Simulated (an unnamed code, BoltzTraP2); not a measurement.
# LuCuSe2 (invented, CuAu-ordered zincblende type): deformation potentials from strained cells

What does a small strain do to the gap and valleys of LuCuSe2 (invented, CuAu-ordered zincblende type)? The cell was relaxed beforehand at this level; its volume lies 24.7 % under that of the starting entry.

Main program and level: unnamed code; DFT PBEsol, scalar-relativistic, plane waves, PAW.

### Step 1. Starting point

It takes space group P-4m2 (No. 115, tetragonal). The conventional cell has a = 4.214 Å, b = 4.214 Å, c = 5.642 Å, α = 90.00°, β = 90.00°, γ = 90.00°. Nearest to Cu lie 4 Se at 2.43 Å. Lu has 4 Se at 2.65 Å nearest. Nearest to Se lie 2 Cu at 2.43 Å and 2 Lu at 2.65 Å. Farther neighbours and most contacts between anions are not listed.

### Step 2. Tighter thresholds

The runs that follow take small differences, which need a base closer to rest than an ordinary relaxation gives.

The input, input.yaml:

```yaml
crystal:
  lattice:
    - [4.213722932, 0.0, 0.0]
    - [0.0, 4.213722932, 0.0]
    - [0.0, 0.0, 5.6415333789]
  atoms:
    - { symbol: Cu, position: [0.0, 0.0, 0.0] }
    - { symbol: Lu, position: [0.5, 0.5, 0.5] }
    - { symbol: Se, position: [0.0, 0.5, 0.2151188752] }
    - { symbol: Se, position: [0.5, 0.0, 0.7848811248] }
kpoints:
  mp_grid: { grid: [6, 6, 6] }
hamiltonian:
  xc: pbesol
scf:
  occupations: { method: fixed }
output:
  forces: true
  stress: true
  eigenvalues: true
relax:
  adjacent_minimum: "off"
  f_tol: 0.001
  max_steps: 60
  cell: { stress_tol: 0.01 }
```

The run is started by

```console
$ dft run input.yaml --threads 2 --pin off --max-ram 5120MiB --backend cpu --events-out ev --progress --plain --runs-dir out
```

Numbers of over 12 decimals in the logs are rounded to 6 here.

What it wrote:

```text
Engine: dft, x86_64-unknown-linux-gnu
Pseudopotentials: kind: paw
Pseudopotential: Cu, paw, valence charge 19, recommended cutoff 420 eV (normal), Cu.paw
Pseudopotential: Lu, paw, valence charge 25, recommended cutoff 420 eV (normal), Lu.paw
Pseudopotential: Se, paw, valence charge 16, recommended cutoff 420 eV (normal), Se.paw
Functional definition: PBEsol
  exchange = pbesol_x
[...]
F+E_penalty+E_count = -32052.42343969 eV   max|allowed force component| = 3.483e-4 eV/Å   (the final SCF, on the basis selected at the relaxed cell)
  cell:  # Å, volume = 100.1875 Å³
    - [4.215266, 0, 1.913963941837345e-19]
    - [0, 4.215266, 0]
    - [2.562506277260472e-19, 0, 5.638498]
  atoms:
    - { symbol: Cu, position: [0, 0, 0] }
    - { symbol: Lu, position: [0.5, 0.5, 0.5] }
    - { symbol: Se, position: [0, 0.5, 0.215113] }
    - { symbol: Se, position: [0.5, 0, 0.784887] }
[key lines of the parts left out:]
SCF converged after 8 iterations
Free energy (F): -32052.423440 eV
Fermi energy:    9.255863 eV
P = ⅓ Tr σ = -0.0029 GPa (-0.029 kbar)
```

Wall time 15 s (2 threads of AMD EPYC 9R45, shared host); peak memory 0.53 GiB.

Little changed from the start: no atom moved by 0.005 Å and no cell edge by 0.1 %.

Numbers from this step:

* free energy: -32052.4234 eV
* pressure: -0.002946 GPa
* energy per atom: -8013.1059 eV
* volume per atom: 25.05 Å³
* VBM k: 0, 0, -0.5
* CBM k: 0, 0, 0
* gap on the ground-state mesh: 1.054 eV
* direct gap on the ground-state mesh: 1.407 eV

### Step 3. Effective masses

The curvature is taken from levels at small steps around each extremum, in 13 directions and at two step lengths.

The input, input.yaml:

```yaml
crystal:
  lattice:
    - [4.2152658082, 0.0, 0.0]
    - [0.0, 4.2152658082, 0.0]
    - [0.0, 0.0, 5.6384980061]
  atoms:
    - { symbol: Cu, position: [0.0, 0.0, 0.0] }
    - { symbol: Lu, position: [0.5, 0.5, 0.5] }
    - { symbol: Se, position: [0.0, 0.5, 0.2151130061] }
    - { symbol: Se, position: [0.5, 0.0, 0.7848869939] }
kpoints:
  mp_grid: { grid: [6, 6, 6] }
hamiltonian:
  xc: pbesol
scf:
  occupations: { method: gaussian, width: 0.01 }
  n_extra_bands: 10
output:
  eigenvalues: true
  eigenstates:
    kpoints:
      - [0.0, 0.0, 0.0]
      - [0.005367043, 0.0, 0.0]
      - [0.0, 0.005367043, 0.0]
      - [0.0, 0.0, 0.007179159]
      - [0.003795073, 0.003795073, 0.0]
      - [0.003795073, -0.003795073, 0.0]
      - [0.003795073, 0.0, 0.005076432]
      - [0.003795073, 0.0, -0.005076432]
      [... 204 more points cut here ...]
checkpoint:
  read: start.run
  write: ck
  compress: false
  write_wavefunctions: false
  write_every: 100000
```

What it wrote:

```text
Warning: checkpoint.read: basis.xc_grid differs: saved 2, current 1 (points along each axis for each point of the dense box; where the key is left out runs that use forces, runs that use the stress, dielectric runs by a finite field, finite-displacement phonons, runs of phonons.displacement_patterns under a GGA or a meta-GGA, phonons by method: dfpt, dielectric runs by the response, runs on support functions, runs on [...]
[...]
--- Band table (eV; the first three rows and the last of 40) ---
  k-point 0: bands = [... 34 lower, 7.7779, 8.5931, 8.9031, 8.9031, 10.3100, 11.0399, 11.3386, 12.6546, ... 6 higher]
  k-point 1: bands = [... 34 lower, 7.7250, 8.5208, 8.9908, 8.9908, 10.7033, 11.1175, 11.7392, 12.6556, ... 6 higher]
  k-point 2: bands = [... 34 lower, 7.6514, 8.4457, 9.1667, 9.1667, 11.2809, 11.7361, 12.5605, 12.6577, ... 6 higher]
  k-point 39: bands = [... 34 lower, 7.4874, 7.5658, 7.6693, 8.2160, 11.4016, 11.4016, 12.8928, 12.9185, ... 6 higher]
[key lines of the parts left out:]
SCF converged after 2 iterations
Free energy (F): -32052.423445 eV
Fermi energy:    9.782949 eV
```

It took 15 s on 2 threads; peak memory 0.78 GiB.

This step gave:

```yaml
gap: 1.054 eV
least_direct_gap_at_the_extrema: 1.407 eV
```

Principal masses from central differences at 0.008 and 0.03 1/Å; none where several bands meet, where no mass tensor could be fitted or where the gap at the point is too small for a parabola. Band extrema:

```
      band          point      k1    k2    k3  valleys in the zone  degeneracy  E - E_VBM (eV)  direct gap there (eV)  m1 (m_e)  m2 (m_e)  m3 (m_e)  DOS mass of one valley (m_e)  conductivity mass (m_e)  non-parabolicity (1/eV)
conduction              Γ       0     0     0                    1           1           1.054                  1.407     0.192     0.192     0.295                         0.222                    0.218                        -
conduction  (0.33,-0.5,0)  0.3333  -0.5     0                    4           1            1.54                   2.35     0.593     0.666       2.1                          0.94                    0.819                        -
   valence              Z       0     0  -0.5                    1           2               0                  2.211         -         -         -                             -                        -                        -
   valence              R       0  -0.5  -0.5                    2           1         -0.2067                  2.422      1.05       2.5      4.85                          2.34                     1.93                        -
```

The refined gap is 1.054 eV, within a few meV of the value on the ground-state mesh. Spin–orbit coupling is left out, and with these heavy atoms it can move the edges and change the masses.

### Step 4. Strained cell: uniform, +0.5 %

Uniform scaling of the cell gives the volume potentials and the stiffness against it.

The cell differs from the one that the last finished run ended in (a 4.215 → 4.236 Å, b 4.215 → 4.236 Å, c 5.638 → 5.667 Å).

The input, input.yaml:

```yaml
crystal:
  lattice:
    - [4.2363421373, 0.0, 0.0]
    - [0.0, 4.2363421373, 0.0]
    - [0.0, 0.0, 5.6666904961]
  atoms:
    - { symbol: Cu, position: [0.0, 0.0, 0.0] }
    - { symbol: Lu, position: [0.5, 0.5, 0.5] }
    - { symbol: Se, position: [0.0, 0.5, 0.2151130061] }
    - { symbol: Se, position: [0.5, 0.0, 0.7848869939] }
kpoints:
  mp_grid: { grid: [6, 6, 4] }
hamiltonian:
  xc: pbesol
scf:
  occupations: { method: gaussian, width: 0.01 }
  n_extra_bands: 8
output:
  forces: true
  stress: true
  eigenvalues: true
  eigenstates:
    kpoints:
      - [0.0, 0.0, 0.0]
      - [-0.333300357, 0.5, 0.0]
      - [0.5, -0.333300357, 0.0]
      - [0.0, 0.0, 0.5]
  write_potential: true
  volumetric_format: npy
relax:
  adjacent_minimum: "off"
  f_tol: 0.002
  max_steps: 30
```

What it wrote:

```text
[...]
k-point 29: bands = [... 34 lower, 7.3421, 7.4176, 7.5180, 8.0366, 11.1901, 11.1901, 12.6616, 12.6808, ... 4 higher]
--- Relaxed structure (3 steps of the walk, 3 accepted, 0 SCFs on fresh bases) ---
  F+E_penalty+E_count = -32052.41900015 eV   max|allowed force component| = 6.493e-5 eV/Å
  atoms:
    - { symbol: Cu, position: [0, 0.0, 0.0] }
    - { symbol: Lu, position: [0.5, 0.5, 0.500000] }
    - { symbol: Se, position: [0, 0.5, 0.215953] }
    - { symbol: Se, position: [0.5, 0.0, 0.784047] }
[key lines of the parts left out:]
SCF converged after 6 iterations
Free energy (F): -32052.419000 eV
Fermi energy:    9.562151 eV
P = ⅓ Tr σ = -0.8957 GPa (-8.957 kbar)
```

Elapsed: 9.2 s, on 2 threads; peak memory 0.52 GiB; 18 s of CPU time.

Hardly anything moved in the relaxation; the energy changed by under 0.2 meV an atom.

From the run's Fermi level; bands 1 to 38 are filled. Levels at the listed points:

```
     k1       k2   k3  band 36 (eV)  band 37 (eV)  band 38 (eV)  band 39 (eV)  band 40 (eV)  band 41 (eV)
      0        0    0        -1.161       -0.8519       -0.8519        0.5162         1.294         1.552
-0.3333      0.5    0        -1.911        -1.805        -1.302         1.039         1.403         1.567
    0.5  -0.3333    0        -1.911        -1.805        -1.302         1.039         1.403         1.567
      0        0  0.5        -1.326       -0.5162       -0.5162         1.693         2.861         2.977
```

The pressure is -0.90 GPa.

### Step 5. Strained cell: uniform, -0.5 %

The same strain reversed: the difference of the two runs gives the linear term.

The cell differs from the one that the last finished run ended in (a 4.236 → 4.194 Å, b 4.236 → 4.194 Å, c 5.667 → 5.610 Å).

Changes to input.yaml since step 4:

```diff
@@ -2,5 +2,5 @@
   lattice:
-    - [4.2363421373, 0.0, 0.0]
-    - [0.0, 4.2363421373, 0.0]
-    - [0.0, 0.0, 5.6666904961]
+    - [4.1941894792, 0.0, 0.0]
+    - [0.0, 4.1941894792, 0.0]
+    - [0.0, 0.0, 5.610305516]
   atoms:
```

What it wrote:

```text
[...]
Crystal: 4 atoms, lattice volume = 98.692 Å³
Basis set: ecut = 420 eV, 1919 PW (Γ), exchange–correlation on 60×60×80 points (8 copies of the dense FFT grid, shifted against one another)
Bands: 46, of which v1, the nominal top of the filled ones, is band 38 counted from 1 (37 counted from 0)
Symmetry: 8 space group operations
[...]
k-point 29: bands = [... 34 lower, 7.6351, 7.7164, 7.8230, 8.3989, 11.6171, 11.6171, 13.1288, 13.1605, ... 4 higher]
--- Relaxed structure (3 steps of the walk, 3 accepted, 0 SCFs on fresh bases) ---
  F+E_penalty+E_count = -32052.41890082 eV   max|allowed force component| = 1.210e-4 eV/Å
  atoms:
    - { symbol: Cu, position: [0, 0.0, 0.0] }
    - { symbol: Lu, position: [0.5, 0.5, 0.5] }
    - { symbol: Se, position: [0, 0.5, 0.214311] }
    - { symbol: Se, position: [0.5, 0.0, 0.785689] }
[key lines of the parts left out:]
SCF converged after 6 iterations
Free energy (F): -32052.418901 eV
Fermi energy:    10.007510 eV
P = ⅓ Tr σ = 0.9596 GPa (9.596 kbar)
```

It took 9 s on 2 threads; peak memory 0.51 GiB.

Hardly anything moved in the relaxation; the energy changed by under 0.2 meV an atom.

From the run's Fermi level; bands 1 to 38 are filled. Levels at the listed points:

```
     k1       k2   k3  band 36 (eV)  band 37 (eV)  band 38 (eV)  band 39 (eV)  band 40 (eV)  band 41 (eV)
      0        0    0        -1.219       -0.9079       -0.9079        0.5372          1.22         1.561
-0.3333      0.5    0        -2.048        -1.909        -1.372         0.987         1.358         1.552
    0.5  -0.3333    0        -2.048        -1.909        -1.372         0.987         1.358         1.552
      0        0  0.5        -1.395       -0.5372       -0.5372         1.675         2.891         2.985
```

The pressure is 0.96 GPa.

### Step 6. Strained cell: along x, +0.5 %

A stretch along x gives the potentials and stresses for that axis.

The cell differs from the one that the last finished run ended in (a 4.194 → 4.236 Å, b 4.194 → 4.215 Å, c 5.610 → 5.638 Å).

Changes to input.yaml since step 5:

```diff
@@ -2,5 +2,5 @@
   lattice:
-    - [4.1941894792, 0.0, 0.0]
-    - [0.0, 4.1941894792, 0.0]
-    - [0.0, 0.0, 5.610305516]
+    - [4.2363421373, 0.0, 0.0]
+    - [0.0, 4.2152658082, 0.0]
+    - [0.0, 0.0, 5.6384980061]
   atoms:
```

What it wrote:

```text
[...]
Crystal: 4 atoms, lattice volume = 100.688 Å³
Basis set: ecut = 420 eV, 1943 PW (Γ), exchange–correlation on 60×60×80 points (8 copies of the dense FFT grid, shifted against one another)
Bands: 46, of which v1, the nominal top of the filled ones, is band 38 counted from 1 (37 counted from 0)
Symmetry: 4 space group operations
[...]
k-point 47: bands = [... 34 lower, 7.4412, 7.5159, 7.6198, 8.1551, 11.3272, 11.3449, 12.8239, 12.8293, ... 4 higher]
--- Relaxed structure (5 steps of the walk, 4 accepted, 0 SCFs on fresh bases) ---
  F+E_penalty+E_count = -32052.42259517 eV   max|allowed force component| = 8.268e-5 eV/Å
  atoms:
    - { symbol: Cu, position: [0.0, 0.0, -0.000488415] }
    - { symbol: Lu, position: [0.5, 0.5, 0.499440] }
    - { symbol: Se, position: [0.0, 0.5, 0.215855] }
    - { symbol: Se, position: [0.5, 0.0, 0.785193] }
[key lines of the parts left out:]
SCF converged after 6 iterations
Free energy (F): -32052.422595 eV
Fermi energy:    9.714365 eV
P = ⅓ Tr σ = -0.3123 GPa (-3.123 kbar)
```

The job ended after 21 s (2 threads; peak memory 0.57 GiB; 41 s of CPU time).

No atom moved by 0.005 Å in the relaxation.

From the run's Fermi level; bands 1 to 38 are filled. Levels at the listed points:

```
     k1       k2   k3  band 36 (eV)  band 37 (eV)  band 38 (eV)  band 39 (eV)  band 40 (eV)  band 41 (eV)
      0        0    0        -1.181       -0.8884       -0.8673        0.5209          1.26         1.544
-0.3333      0.5    0        -1.971        -1.844        -1.323         1.025          1.39         1.552
    0.5  -0.3333    0        -1.954        -1.846        -1.327         1.009         1.393         1.563
      0        0  0.5        -1.351        -0.543       -0.5209         1.682          2.86         2.993
```

### Step 7. Strained cell: along x, -0.5 %

The same strain reversed: the difference of the two runs gives the linear term.

The cell differs from the one that the last finished run ended in (a 4.236 → 4.194 Å).

Changes to input.yaml since step 6:

```diff
@@ -2,3 +2,3 @@
   lattice:
-    - [4.2363421373, 0.0, 0.0]
+    - [4.1941894792, 0.0, 0.0]
     - [0.0, 4.2152658082, 0.0]
```

What it wrote:

```text
[...]
Crystal: 4 atoms, lattice volume = 99.687 Å³
Basis set: ecut = 420 eV, 1931 PW (Γ), exchange–correlation on 60×60×80 points (8 copies of the dense FFT grid, shifted against one another)
Bands: 46, of which v1, the nominal top of the filled ones, is band 38 counted from 1 (37 counted from 0)
Symmetry: 4 space group operations
[...]
--- Relaxed structure (4 steps of the walk, 3 accepted, 0 SCFs on fresh bases) ---
  F+E_penalty+E_count = -32052.42261305 eV   max|allowed force component| = 1.852e-3 eV/Å
  atoms:
    - { symbol: Cu, position: [0, 0, 0.000465235] }
    - { symbol: Lu, position: [0.500000, 0.5, 0.500577] }
    - { symbol: Se, position: [0, 0.5, 0.214380] }
    - { symbol: Se, position: [0.500000, 0, 0.784577] }
[key lines of the parts left out:]
SCF converged after 7 iterations
Free energy (F): -32052.422613 eV
Fermi energy:    9.863148 eV
P = ⅓ Tr σ = 0.3136 GPa (3.136 kbar)
```

Wall time 17 s (2 threads); peak memory 0.56 GiB.

Hardly anything moved in the relaxation; the energy changed by under 0.2 meV an atom.

From the run's Fermi level; bands 1 to 38 are filled. Levels at the listed points:

```
     k1       k2   k3  band 36 (eV)  band 37 (eV)  band 38 (eV)  band 39 (eV)  band 40 (eV)  band 41 (eV)
      0        0    0         -1.21       -0.9035       -0.8818        0.5216         1.242         1.557
-0.3333      0.5    0        -1.997        -1.881        -1.361        0.9904         1.361         1.557
    0.5  -0.3333    0        -2.014        -1.878        -1.357         1.006         1.357         1.545
      0        0  0.5        -1.381       -0.5441       -0.5216         1.674         2.881         2.956
```

### Step 8. Strained cell: along z, +0.5 %

A stretch along z gives the potentials and stresses for that axis.

The cell differs from the one that the last finished run ended in (a 4.194 → 4.215 Å, c 5.638 → 5.667 Å).

Changes to input.yaml since step 7:

```diff
@@ -2,5 +2,5 @@
   lattice:
-    - [4.1941894792, 0.0, 0.0]
+    - [4.2152658082, 0.0, 0.0]
     - [0.0, 4.2152658082, 0.0]
-    - [0.0, 0.0, 5.6384980061]
+    - [0.0, 0.0, 5.6666904961]
   atoms:
```

What it wrote:

```text
[...]
Crystal: 4 atoms, lattice volume = 100.688 Å³
Basis set: ecut = 420 eV, 1935 PW (Γ), exchange–correlation on 60×60×80 points (8 copies of the dense FFT grid, shifted against one another)
Bands: 46, of which v1, the nominal top of the filled ones, is band 38 counted from 1 (37 counted from 0)
Symmetry: 8 space group operations
[...]
k-point 29: bands = [... 34 lower, 7.4405, 7.5171, 7.6166, 8.1575, 11.3202, 11.3202, 12.7871, 12.8566, ... 4 higher]
--- Relaxed structure (3 steps of the walk, 3 accepted, 0 SCFs on fresh bases) ---
  F+E_penalty+E_count = -32052.42274163 eV   max|allowed force component| = 5.493e-5 eV/Å
  atoms:
    - { symbol: Cu, position: [0, 0.0, 0.0] }
    - { symbol: Lu, position: [0.5, 0.5, 0.500000] }
    - { symbol: Se, position: [0, 0.5, 0.215509] }
    - { symbol: Se, position: [0.5, 0.0, 0.784491] }
[key lines of the parts left out:]
SCF converged after 5 iterations
Free energy (F): -32052.422742 eV
Fermi energy:    9.709235 eV
P = ⅓ Tr σ = -0.3003 GPa (-3.003 kbar)
```

The job ended after 7.4 s (2 threads; peak memory 0.51 GiB; 14 s of CPU time).

From the run's Fermi level; bands 1 to 38 are filled. Levels at the listed points:

```
     k1       k2   k3  band 36 (eV)  band 37 (eV)  band 38 (eV)  band 39 (eV)  band 40 (eV)  band 41 (eV)
      0        0    0        -1.189       -0.8666       -0.8666        0.5173         1.275         1.564
-0.3333      0.5    0        -1.952        -1.839        -1.335          1.02         1.371         1.561
    0.5  -0.3333    0        -1.952        -1.839        -1.335          1.02         1.371         1.561
      0        0  0.5        -1.356       -0.5174       -0.5174         1.686         2.881          2.94
```

(Part 1 of 2 ends here.)

[Launcher and loader lines and one remark on files are left out of these logs.]

[Logs are printed without paths, hosts, clocks, repeated set-up lines and the standing remarks that a program may print on its own settings, such as how far it seeks lower states.]

[Hosts, paths, dates, database ids (printed as entryN), source tags and the programs' standing remarks are cut or masked in the printed files.]
